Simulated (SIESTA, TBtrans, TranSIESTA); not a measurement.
# graphene, current along armchair, 3 cells wide; a Co atom over a ring: electron transport, part 4 of 5

Wanted: T(E) and the current-voltage curve of graphene, current along armchair, 3 cells wide; a Co atom over a ring. The current runs along the third cell vector; the first and last atoms are layers of the leads.

SIESTA 5.4.2, TranSIESTA 5.4.2 and TBtrans 5.4.2; PBE, numerical atomic orbitals (SZ), PseudoDojo norm-conserving files converted to PSML; Green functions with half-infinite leads (the session's first sound run).

So far. Step 9 (The open system under bias, case first run, bias 0.6 V): The open region is not held to a fixed charge; it ends 0.02 electron under neutrality, which is small. Step 10 (Transmission and current under bias, case first run …): The current is 3.16 μA for both spins, so I/V is 0.0679 G0. TBtrans prints each spin apart.

### Step 11. Transmission and current under bias, case first run, bias 0.8 V

Level of this step: PBE, numerical atomic orbitals (SZ), PseudoDojo norm-conserving files converted to PSML; open system by non-equilibrium Green functions (TBtrans).

The self-consistent run for this step, of the same form as before, is left out; it ended after 37 cycles with 0.017 electron out of balance.

Input file TBT.fdf:

```
TS.Voltage 0.8 eV
%block TBT.k
  42 0 0 0.0
  0 1 0 0.0
  0 0 1 0.0
%endblock TBT.k
%block TBT.Contour.line
  from -1.515 eV to 1.515 eV
  delta 0.03 eV
  method mid-rule
%endblock TBT.Contour.line
TBT.T.Bulk true
TBT.DOS.Gf true
TBT.T.Eig 0
TBT.Elecs.Eta 0.0001 eV
%include DEV.fdf
```

Launch:

```console
$ OMP_NUM_THREADS=1 mpirun -n 4 tbtrans TBT.fdf > main.tbt0.8.out
```

The program printed:

```text
[set-up: chosen lines alone; mixer, timer, moment and ruler lines and repeats of a warning are left out throughout]
                           *  WELCOME TO TBtrans  *
reinit: Reading from file TBT.fdf
reinit: System Label: DEV
tbt: Number of transport k-points = 22
tbt: Electronic temperature (reference)             =  300.0000 K
tbt: Voltage                                        =    0.8000 Volts
tbt:           >> Electrodes <<
tbt: >> Left
tbt:   Chemical shift                               =    0.400000 eV
tbt:   Electronic temperature                       =  300.000000 K
[...]
Left principal cell is perfect!
 Right principal cell is perfect!
Region (49): [A]-device
  [ 25 -- 73 ]
  [ 1 -- 24 ]
  [ 25 -- 39 ]
  [ 74 -- 97 ]
  [ 59 -- 73 ]
Region (4): [TRI] device region
tbt: [memory] sum of electrode and sparse: 2.402 MB
tbt: Estimated file size of DEV.TBT_UP.nc: 3.374 MB
[...]
Currents (ensure entire Fermi function window):
Left -> Right, V [V] / I [A]: 0.800000     V / 0.457030E-05 A
Left -> Right, V [V] / P [W]: 0.800000     V / -.184391E-05 W
[...]
tbt: Estimated file size of DEV.TBT_DN.nc: 3.374 MB
[...]
Currents (ensure entire Fermi function window):
Left -> Right, V [V] / I [A]: 0.800000     V / 0.728283E-06 A
Left -> Right, V [V] / P [W]: 0.800000     V / -.293600E-06 W
```

It took 55 s on 4 MPI ranks of Intel Xeon Platinum 8488C (Sapphire Rapids), shared host; peak memory 0.23 GiB.

Each spin; bias 0.8 V. The transmission by energy, zero at the mean Fermi level:

| energy (eV) | up | down |
| --- | --- | --- |
| -1.50 | 0.910 | 0.288 |
| -1.41 | 0.844 | 0.232 |
| -1.35 | 0.768 | 0.199 |
| -1.26 | 0.693 | 0.154 |
| -1.17 | 0.600 | 0.117 |
| -1.08 | 0.510 | 0.0857 |
| -1.02 | 0.465 | 0.0693 |
| -0.93 | 0.390 | 0.0601 |
| -0.84 | 0.316 | 0.0561 |
| -0.78 | 0.277 | 0.0293 |
| -0.69 | 0.206 | 0.0188 |
| -0.60 | 0.131 | 0.0119 |
| -0.54 | 0.116 | 0.0144 |
| -0.45 | 0.0474 | 0.00527 |
| -0.36 | 0.0474 | 0.00625 |
| -0.27 | 0.117 | 0.0191 |
| -0.21 | 0.135 | 0.0223 |
| -0.12 | 0.215 | 0.0351 |
| -0.03 | 0.277 | 0.0418 |
| 0.00 | 0.274 | 0.0424 |
| 0.03 | 0.263 | 0.0416 |
| 0.12 | 0.199 | 0.0328 |
| 0.21 | 0.129 | 0.0208 |
| 0.27 | 0.108 | 0.0186 |
| 0.36 | 0.0475 | 0.00578 |
| 0.45 | 0.0477 | 0.00484 |
| 0.54 | 0.124 | 0.0197 |
| 0.60 | 0.137 | 0.0209 |
| 0.69 | 0.222 | 0.0640 |
| 0.78 | 0.305 | 0.159 |
| 0.84 | 0.346 | 0.234 |
| 0.93 | 0.427 | 0.366 |
| 1.02 | 0.504 | 0.478 |
| 1.08 | 0.538 | 0.525 |
| 1.17 | 0.623 | 0.616 |
| 1.26 | 0.701 | 0.696 |
| 1.35 | 0.765 | 0.763 |
| 1.41 | 0.840 | 0.834 |
| 1.50 | 0.903 | 0.897 |

The current is 5.30 μA for both spins, so I/V is 0.0855 G0. TBtrans prints each spin apart. By hand: Landauer's sum over the window from -0.4 to 0.4 eV: T (mean of the spins) at five even points is 0.0265, 0.0825, 0.158, 0.0787, 0.0264, Simpson's rule gives a mean of 0.0845, and I ≈ 77.48 µS × 0.0845 × 0.8 V = 5.24 μA, with sharp Fermi edges.

### Step 12. Transmission and current under bias, case first run, bias 1 V

The self-consistent run for this step, of the same form as before, is left out; it ended after 23 cycles with 0.014 electron out of balance.

TBT.fdf: that of step 11 with these lines changed.

```diff
@@ -1,2 +1,2 @@
-TS.Voltage 0.8 eV
+TS.Voltage 1.0 eV
 %block TBT.k
```

Launch:

```console
$ OMP_NUM_THREADS=1 mpirun -n 4 tbtrans TBT.fdf > main.tbt1.out
```

The program printed:

```text
[set-up: chosen lines alone; mixer, timer, moment and ruler lines and repeats of a warning are left out throughout]
                           *  WELCOME TO TBtrans  *
reinit: Reading from file TBT.fdf
reinit: System Label: DEV
tbt: Number of transport k-points = 22
tbt: Electronic temperature (reference)             =  300.0000 K
tbt: Voltage                                        =    1.0000 Volts
tbt:           >> Electrodes <<
tbt: >> Left
tbt:   Chemical shift                               =    0.500000 eV
tbt:   Electronic temperature                       =  300.000000 K
[...]
Left principal cell is perfect!
 Right principal cell is perfect!
Region (49): [A]-device
  [ 25 -- 73 ]
  [ 1 -- 24 ]
  [ 25 -- 39 ]
  [ 74 -- 97 ]
  [ 59 -- 73 ]
Region (4): [TRI] device region
tbt: [memory] sum of electrode and sparse: 2.402 MB
tbt: Estimated file size of DEV.TBT_UP.nc: 3.374 MB
[...]
Currents (ensure entire Fermi function window):
Left -> Right, V [V] / I [A]:  1.00000     V / 0.674069E-05 A
Left -> Right, V [V] / P [W]:  1.00000     V / -.338918E-05 W
[...]
tbt: Estimated file size of DEV.TBT_DN.nc: 3.374 MB
[...]
Currents (ensure entire Fermi function window):
Left -> Right, V [V] / I [A]:  1.00000     V / 0.111231E-05 A
Left -> Right, V [V] / P [W]:  1.00000     V / -.571350E-06 W
```

Elapsed: 56 s, on 4 MPI ranks; peak memory 0.24 GiB.

Each spin; bias 1 V. Transmission against energy, zero at the mean Fermi level:

| energy (eV) | up | down |
| --- | --- | --- |
| -1.500 | 0.831 | 0.296 |
| -1.410 | 0.762 | 0.237 |
| -1.290 | 0.642 | 0.167 |
| -1.200 | 0.549 | 0.124 |
| -1.110 | 0.485 | 0.0884 |
| -0.990 | 0.386 | 0.0537 |
| -0.900 | 0.304 | 0.0345 |
| -0.810 | 0.221 | 0.0211 |
| -0.690 | 0.133 | 0.0104 |
| -0.600 | 0.0475 | 0.00350 |
| -0.510 | 0.0473 | 0.00434 |
| -0.390 | 0.0626 | 0.0165 |
| -0.300 | 0.132 | 0.0225 |
| -0.210 | 0.208 | 0.0376 |
| -0.090 | 0.278 | 0.0482 |
| 0.000 | 0.312 | 0.0514 |
| 0.090 | 0.267 | 0.0439 |
| 0.210 | 0.199 | 0.0311 |
| 0.300 | 0.129 | 0.0194 |
| 0.390 | 0.0620 | 0.0112 |
| 0.510 | 0.0476 | 0.00420 |
| 0.600 | 0.0479 | 0.00578 |
| 0.690 | 0.136 | 0.0339 |
| 0.810 | 0.226 | 0.127 |
| 0.900 | 0.311 | 0.243 |
| 0.990 | 0.392 | 0.358 |
| 1.110 | 0.483 | 0.471 |
| 1.200 | 0.542 | 0.540 |
| 1.290 | 0.627 | 0.626 |
| 1.410 | 0.747 | 0.747 |
| 1.500 | 0.830 | 0.824 |

The current is 7.85 μA for both spins, so I/V is 0.101 G0. TBtrans prints each spin apart.

### Step 13. The I-V curve, case first run

This step: PBE, numerical atomic orbitals (SZ), PseudoDojo norm-conserving files converted to PSML; open system by non-equilibrium Green functions (SIESTA post-processed).

The currents of all voltages are gathered, beside the estimate that a fixed zero-bias T(E) would give.

Table of current through one cell, both spins by bias:

| bias (V) | self-consistent (μA) | from the zero-bias transmission (μA) |
| --- | --- | --- |
| 0.000 | 0 | 0 |
| 0.200 | 0.431 | 0.453 |
| 0.400 | 1.49 | 1.28 |
| 0.600 | 3.16 | 2.66 |
| 0.800 | 5.30 | 4.65 |
| 1.000 | 7.85 | 7.27 |

### Step 14. The open system under bias, case bias reversed, bias -0.2 V

This step: PBE, numerical atomic orbitals (SZ), PseudoDojo norm-conserving files converted to PSML; open system by non-equilibrium Green functions (TranSIESTA 5.4.2).

The bias is reversed, starting again from a zero-bias density: -0.2 V.

Input file DEV.fdf:

```
SystemLabel DEV
NumberOfAtoms 97
NumberOfSpecies 2
%block ChemicalSpeciesLabel
  1 6 C
  2 27 Co
%endblock ChemicalSpeciesLabel
LatticeConstant 1.0 Ang
%block LatticeVectors
  7.380000 0.000000 0.000000
  0.000000 12.000000 0.000000
  0.000000 0.000000 34.086760
%endblock LatticeVectors
AtomicCoordinatesFormat Ang
%block AtomicCoordinatesAndAtomicSpecies
  0.000000 6.000000 0.355141 1
  2.460000 6.000000 0.355141 1
  4.920000 6.000000 0.355141 1
  0.000000 6.000000 1.775281 1
  2.460000 6.000000 1.775281 1
  4.920000 6.000000 1.775281 1
  1.230000 6.000000 2.485564 1
  3.690000 6.000000 2.485564 1
  6.150000 6.000000 2.485564 1
  1.230000 6.000000 3.905704 1
  3.690000 6.000000 3.905704 1
  6.150000 6.000000 3.905704 1
  0.000000 6.000000 4.615986 1
  2.460000 6.000000 4.615986 1
  4.920000 6.000000 4.615986 1
  0.000000 6.000000 6.036126 1
  2.460000 6.000000 6.036126 1
  4.920000 6.000000 6.036126 1
  1.230000 6.000000 6.746409 1
  3.690000 6.000000 6.746409 1
  6.150000 6.000000 6.746409 1
  1.230000 6.000000 8.166549 1
  3.690000 6.000000 8.166549 1
  6.150000 6.000000 8.166549 1
  0.000000 6.000000 8.876831 1
  2.460000 6.000000 8.876831 1
  4.920000 6.000000 8.876831 1
  0.000000 6.000000 10.296971 1
  2.460000 6.000000 10.296971 1
  4.920000 6.000000 10.296971 1
[... 61 atom lines left out ...]
  1.230000 6.000000 32.311479 1
  3.690000 6.000000 32.311479 1
  6.150000 6.000000 32.311479 1
  1.230000 6.000000 33.731618 1
  3.690000 6.000000 33.731618 1
  6.150000 6.000000 33.731618 1
%endblock AtomicCoordinatesAndAtomicSpecies
%block DM.InitSpin
  45 0.50
  46 2.00
  56 0.50
  58 0.50
  60 0.50
%endblock DM.InitSpin
XC.Functional GGA
XC.Authors PBE
PAO.BasisSize SZ
PAO.EnergyShift 0.01 Ry
PAO.SplitNorm 0.15
Mesh.Cutoff 300 Ry
ElectronicTemperature 300 K
Spin polarized
MaxSCFIterations 120
SCF.MustConverge true
SCF.DM.Tolerance 0.002
SCF.H.Tolerance 0.03 eV
TS.SCF.DM.Tolerance 0.0001
TS.SCF.H.Tolerance 3.675e-04 Ry
SCF.Mixer.Method Pulay
SCF.Mixer.Weight 0.05
SCF.Mixer.History 4
WriteMullikenPop 1
%block kgrid.MonkhorstPack
  10 0 0 0.0
  0 1 0 0.0
  0 0 2 0.0
%endblock kgrid.MonkhorstPack
%block TS.Elecs
  Left
  Right
%endblock TS.Elecs
%block TS.Elec.Left
  HS ELEC.TSHS
  DM-init bulk
  chemical-potential Left
  semi-inf-direction -A3
  electrode-position 1
  bulk true
  Eta 0.0001 eV
  Out-of-core true
  tbt.Out-of-core false
%endblock TS.Elec.Left
%block TS.Elec.Right
  HS ELEC.TSHS
  DM-init bulk
  chemical-potential Right
  semi-inf-direction +A3
  electrode-position end -1
  bulk true
  Eta 0.0001 eV
  Out-of-core true
  tbt.Out-of-core false
%endblock TS.Elec.Right
%block TS.ChemPots
  Left
  Right
%endblock TS.ChemPots
%block TS.ChemPot.Left
  mu V/2
  contour.eq
    begin
      C-Left
      T-Left
    end
%endblock TS.ChemPot.Left
%block TS.Contour.C-Left
  part circle
  from -120.0 eV + V/2 to -10 kT + V/2
  points 40
  method g-legendre
%endblock TS.Contour.C-Left
%block TS.Contour.T-Left
  part tail
  from prev to inf
  points 10
  method g-fermi
%endblock TS.Contour.T-Left
%block TS.ChemPot.Right
  mu -V/2
  contour.eq
    begin
      C-Right
      T-Right
    end
%endblock TS.ChemPot.Right
%block TS.Contour.C-Right
  part circle
  from -120.0 eV - V/2 to -10 kT - V/2
  points 40
  method g-legendre
%endblock TS.Contour.C-Right
%block TS.Contour.T-Right
  part tail
  from prev to inf
  points 10
  method g-fermi
%endblock TS.Contour.T-Right
TS.Elecs.Neglect.Principal true
TS.Contours.Eq.Pole 2.5 eV
%block TS.Contours.nEq
  neq
%endblock TS.Contours.nEq
%block TS.Contour.nEq.neq
  part line
  from -|V|/2 - 5 kT to |V|/2 + 5 kT
  delta 0.02 eV
  method mid-rule
%endblock TS.Contour.nEq.neq
SaveElectrostaticPotential true
DM.UseSaveDM true
SolutionMethod transiesta
TS.Voltage -0.2 eV
TS.SCF.dQ.Converge false
TS.Contours.nEq.Eta 0.005 eV
```

Launch:

```console
$ OMP_NUM_THREADS=1 mpirun -n 4 siesta DEV.fdf > reverse.scf-0.2.out
```

The program printed:

```text
[set-up: chosen lines alone; mixer, timer, moment and ruler lines and repeats of a warning are left out throughout]
                           *  WELCOME TO SIESTA  *
reinit: Reading from file DEV.fdf
reinit: System Label: DEV
Semicore shell(s) with  8 electrons included in the valence for Co
# WARNING: This information might be incomplete!
siesta: System type = slab
initatomlists: Number of atoms, orbitals, and projectors:     97   394   786
redata: Spin configuration                          = collinear
redata: Mesh Cutoff                                 =   300.0000 Ry
[...]
siesta:     Bulk bias =       0.000000
siesta:   Exch.-corr. =   -6201.939276
siesta:  Ion-electron =  -98742.772487
siesta:       Ion-ion =   30125.656850
siesta:       Ekinion =       0.000000
siesta: D3 dispersion =       0.000000
siesta:         Total =  -19727.186739
ts:         E-dN  =       0.422901
ts:     Band Stru =   -3970.357088
ts:       Kinetic =    7040.107128
ts:      Ion-elec =  -98529.383858
ts:         Total =  -24410.909255
siesta:         Fermi =      -6.439061
[...]
WARNING: BASIS_ENTHALPY and BASIS_HARRIS_ENTHALPY files are deprecated. They will be removed in future releases.
[...]
dhscf: Vacuum level (max, mean) =    0.419201   -0.176449 eV
[...]
Job completed
Job completed
```

It took 85 s on 4 MPI ranks; peak memory 1.4 GiB.

Electrostatic, mean over the points within 1.5 Å of the atoms' projections. Potential energy less that at 0 V, bias -0.2 V against z:

| z (Å) | potential energy less that at 0 V, bias -0.2 V (eV) |
| --- | --- |
| 0 | -0.100 |
| 1 | -0.0989 |
| 2 | -0.0977 |
| 3 | -0.0964 |
| 4 | -0.0952 |
| 5 | -0.0941 |
| 6 | -0.0935 |
| 7 | -0.0937 |
| 8 | -0.0946 |
| 9 | -0.0924 |
| 10 | -0.0853 |
| 11 | -0.0788 |
| 12 | -0.0687 |
| 13 | -0.0589 |
| 14 | -0.0388 |
| 15 | -0.0120 |
| 16 | 0.0198 |
| 17 | 0.0620 |
| 18 | 0.0774 |
| 19 | 0.0912 |
| 20 | 0.0921 |
| 21 | 0.0960 |
| 22 | 0.0952 |
| 23 | 0.0960 |
| 24 | 0.0959 |
| 25 | 0.0974 |
| 26 | 0.0979 |
| 27 | 0.0971 |
| 28 | 0.0966 |
| 29 | 0.0966 |
| 30 | 0.0970 |
| 31 | 0.0976 |
| 32 | 0.0984 |
| 33 | 0.0993 |

The open region is not held to a fixed charge; it ends 0.025 electron under neutrality, which is small.

### Step 15. Transmission and current under bias, case bias reversed, bias -0.2 V

This step: PBE, numerical atomic orbitals (SZ), PseudoDojo norm-conserving files converted to PSML; open system by non-equilibrium Green functions (TBtrans 5.4.2).

TBT.fdf: that of step 12 with these lines changed.

```diff
@@ -1,2 +1,2 @@
-TS.Voltage 1.0 eV
+TS.Voltage -0.2 eV
 %block TBT.k
```

Launch:

```console
$ OMP_NUM_THREADS=1 mpirun -n 4 tbtrans TBT.fdf > reverse.tbt-0.2.out
```

The program printed:

```text
[set-up: chosen lines alone; mixer, timer, moment and ruler lines and repeats of a warning are left out throughout]
                           *  WELCOME TO TBtrans  *
reinit: Reading from file TBT.fdf
reinit: System Label: DEV
tbt: Number of transport k-points = 22
tbt: Electronic temperature (reference)             =  300.0000 K
tbt: Voltage                                        =   -0.2000 Volts
tbt:           >> Electrodes <<
tbt: >> Left
tbt:   Chemical shift                               =   -0.100000 eV
tbt:   Electronic temperature                       =  300.000000 K
[...]
Left principal cell is perfect!
 Right principal cell is perfect!
Region (49): [A]-device
  [ 25 -- 73 ]
  [ 1 -- 24 ]
  [ 25 -- 39 ]
  [ 74 -- 97 ]
  [ 59 -- 73 ]
Region (4): [TRI] device region
tbt: [memory] sum of electrode and sparse: 2.402 MB
tbt: Estimated file size of DEV.TBT_UP.nc: 3.374 MB
[...]
Currents (ensure entire Fermi function window):
Left -> Right, V [V] / I [A]: -.200000     V / -.367521E-06 A
Left -> Right, V [V] / P [W]: -.200000     V / -.367821E-07 W
[...]
tbt: Estimated file size of DEV.TBT_DN.nc: 3.374 MB
[...]
Currents (ensure entire Fermi function window):
Left -> Right, V [V] / I [A]: -.200000     V / -.637083E-07 A
Left -> Right, V [V] / P [W]: -.200000     V / -.620267E-08 W
```

Elapsed: 54 s, on 4 MPI ranks; peak memory 0.24 GiB.

Each spin; bias -0.2 V. Table of transmission by energy, zero at the mean Fermi level:

| energy (eV) | up | down |
| --- | --- | --- |
| -1.50 | 0.919 | 0.227 |
| -1.41 | 0.811 | 0.183 |
| -1.35 | 0.745 | 0.156 |
| -1.26 | 0.656 | 0.120 |
| -1.17 | 0.578 | 0.150 |
| -1.08 | 0.509 | 0.0697 |
| -1.02 | 0.469 | 0.0519 |
| -0.93 | 0.414 | 0.0419 |
| -0.84 | 0.365 | 0.0364 |
| -0.78 | 0.334 | 0.0348 |
| -0.69 | 0.292 | 0.0343 |
| -0.60 | 0.252 | 0.0337 |
| -0.54 | 0.227 | 0.0332 |
| -0.45 | 0.189 | 0.0307 |
| -0.36 | 0.151 | 0.0262 |
| -0.27 | 0.107 | 0.0193 |
| -0.21 | 0.0562 | 0.0109 |
| -0.12 | 0.0471 | 0.00911 |
| -0.03 | 0.0474 | 0.00804 |
| 0.00 | 0.0472 | 0.00788 |
| 0.03 | 0.0473 | 0.0102 |
| 0.12 | 0.0474 | 0.00656 |
| 0.21 | 0.0602 | 0.0112 |
| 0.27 | 0.131 | 0.0187 |
| 0.36 | 0.213 | 0.0340 |
| 0.45 | 0.287 | 0.0520 |
| 0.54 | 0.346 | 0.103 |
| 0.60 | 0.401 | 0.175 |
| 0.69 | 0.466 | 0.328 |
| 0.78 | 0.537 | 0.460 |
| 0.84 | 0.605 | 0.550 |
| 0.93 | 0.670 | 0.638 |
| 1.02 | 0.764 | 0.734 |
| 1.08 | 0.835 | 0.799 |
| 1.17 | 0.915 | 0.893 |
| 1.26 | 1.02 | 1.00 |
| 1.35 | 1.11 | 1.11 |
| 1.41 | 1.16 | 1.15 |
| 1.50 | 1.19 | 1.21 |

The current is -0.431 μA for both spins, so I/V is 0.0278 G0. TBtrans prints each spin apart. By hand: Landauer's sum over the window from -0.1 to 0.1 eV: T (mean of the spins) at five even points is 0.0279, 0.0277, 0.0276, 0.0279, 0.0271, Simpson's rule gives a mean of 0.0277, and I ≈ 77.48 µS × 0.0277 × -0.2 V = -0.429 μA, with sharp Fermi edges.

### Step 16. Transmission and current under bias, case bias reversed, bias -0.4 V

The self-consistent run for this step, of the same form as before, is left out; it ended after 16 cycles with 0.018 electron out of balance.

TBT.fdf: that of step 15 with these lines changed.

```diff
@@ -1,2 +1,2 @@
-TS.Voltage -0.2 eV
+TS.Voltage -0.4 eV
 %block TBT.k
```

Launch:

```console
$ OMP_NUM_THREADS=1 mpirun -n 4 tbtrans TBT.fdf > reverse.tbt-0.4.out
```

The program printed:

```text
[set-up: chosen lines alone; mixer, timer, moment and ruler lines and repeats of a warning are left out throughout]
                           *  WELCOME TO TBtrans  *
reinit: Reading from file TBT.fdf
reinit: System Label: DEV
tbt: Number of transport k-points = 22
tbt: Electronic temperature (reference)             =  300.0000 K
tbt: Voltage                                        =   -0.4000 Volts
tbt:           >> Electrodes <<
tbt: >> Left
tbt:   Chemical shift                               =   -0.200000 eV
tbt:   Electronic temperature                       =  300.000000 K
[...]
Left principal cell is perfect!
 Right principal cell is perfect!
Region (49): [A]-device
  [ 25 -- 73 ]
  [ 1 -- 24 ]
  [ 25 -- 39 ]
  [ 74 -- 97 ]
  [ 59 -- 73 ]
Region (4): [TRI] device region
tbt: [memory] sum of electrode and sparse: 2.402 MB
tbt: Estimated file size of DEV.TBT_UP.nc: 3.374 MB
[...]
Currents (ensure entire Fermi function window):
Left -> Right, V [V] / I [A]: -.400000     V / -.128414E-05 A
Left -> Right, V [V] / P [W]: -.400000     V / -.255066E-06 W
[...]
tbt: Estimated file size of DEV.TBT_DN.nc: 3.374 MB
[...]
Currents (ensure entire Fermi function window):
Left -> Right, V [V] / I [A]: -.400000     V / -.203021E-06 A
Left -> Right, V [V] / P [W]: -.400000     V / -.402454E-07 W
```

Wall time 55 s (4 MPI ranks); peak memory 0.24 GiB.

Each spin; bias -0.4 V. Table of transmission by energy, zero at the mean Fermi level:

| energy (eV) | up | down |
| --- | --- | --- |
| -1.500 | 0.996 | 0.268 |
| -1.410 | 0.883 | 0.217 |
| -1.290 | 0.746 | 0.159 |
| -1.200 | 0.654 | 0.123 |
| -1.110 | 0.571 | 0.0929 |
| -0.990 | 0.473 | 0.0668 |
| -0.900 | 0.410 | 0.0500 |
| -0.810 | 0.354 | 0.0364 |
| -0.690 | 0.287 | 0.0295 |
| -0.600 | 0.237 | 0.0266 |
| -0.510 | 0.185 | 0.0231 |
| -0.390 | 0.119 | 0.0176 |
| -0.300 | 0.0475 | 0.00747 |
| -0.210 | 0.0471 | 0.00859 |
| -0.090 | 0.0700 | 0.00894 |
| -0.030 | 0.140 | 0.0207 |
| 0.000 | 0.138 | 0.0212 |
| 0.090 | 0.0646 | 0.0125 |
| 0.210 | 0.0475 | 0.00634 |
| 0.300 | 0.0477 | 0.00567 |
| 0.390 | 0.135 | 0.0162 |
| 0.510 | 0.227 | 0.0305 |
| 0.600 | 0.314 | 0.0706 |
| 0.690 | 0.396 | 0.173 |
| 0.810 | 0.486 | 0.367 |
| 0.900 | 0.546 | 0.485 |
| 0.990 | 0.634 | 0.594 |
| 1.110 | 0.765 | 0.738 |
| 1.200 | 0.861 | 0.833 |
| 1.290 | 0.926 | 0.911 |
| 1.410 | 1.05 | 1.04 |
| 1.500 | 1.14 | 1.14 |

The current is -1.49 μA for both spins, so I/V is 0.0480 G0. TBtrans prints each spin apart.

(Continued in part 5 of 5.)

[Logs are printed without paths, hosts, clocks, repeated set-up lines and the standing remarks that a program may print on its own settings, such as how far it seeks lower states.]

[Hosts, paths, dates, database ids (printed as entryN), source tags and the programs' standing remarks are cut or masked in the printed files.]

[The hand estimate by Mott's formula is printed only where it lies within 25 % of the full integral.]
